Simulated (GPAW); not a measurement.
### Cl/Ag(100): work function by functional and basis

The cell holds 5 atoms: 4 Ag and 1 Cl. Its edges and angles: a = 2.892 Å, b = 2.892 Å, c = 21.648 Å, α = 90.0°, β = 90.0°, γ = 90.0°. Vacuum lies along c.

| Property | Result |
| --- | --- |
| method | GPAW, PAW setups; slab in vacuum (and 2 further levels or steps) |
| program | GPAW 26.7.0 |
| settings of one run | mode pw, cutoff 400 eV, PBE, k mesh (11, 11), fermi-dirac smearing, smearing width 0.1 eV, nbands 160, dipole on, probe 4.8 Å |
| cost | 10 runs, 59 min in all on 1 thread of Arm Neoverse V2, shared host (the runs of this entry) |
| notes | The in-plane lattice was kept as typed, which isn’t the functional’s own and leaves some strain; spin-orbit coupling and temperature are left out. |
| work function, upper and lower face | 6.485 and 4.262 eV |
| dipole along the normal | -0.103 e Å |

With plane waves and PBE the work function is 6.48 eV on the upper face and 4.26 eV on the lower. The two faces differ by 2.2 eV, the step that the slab's dipole makes (e p/(ε0 A) gives 2.2 eV), so the dipole layer is needed.

[Hosts, paths, dates, database ids (printed as entryN), source tags and the programs' standing remarks are cut or masked in the printed files.]
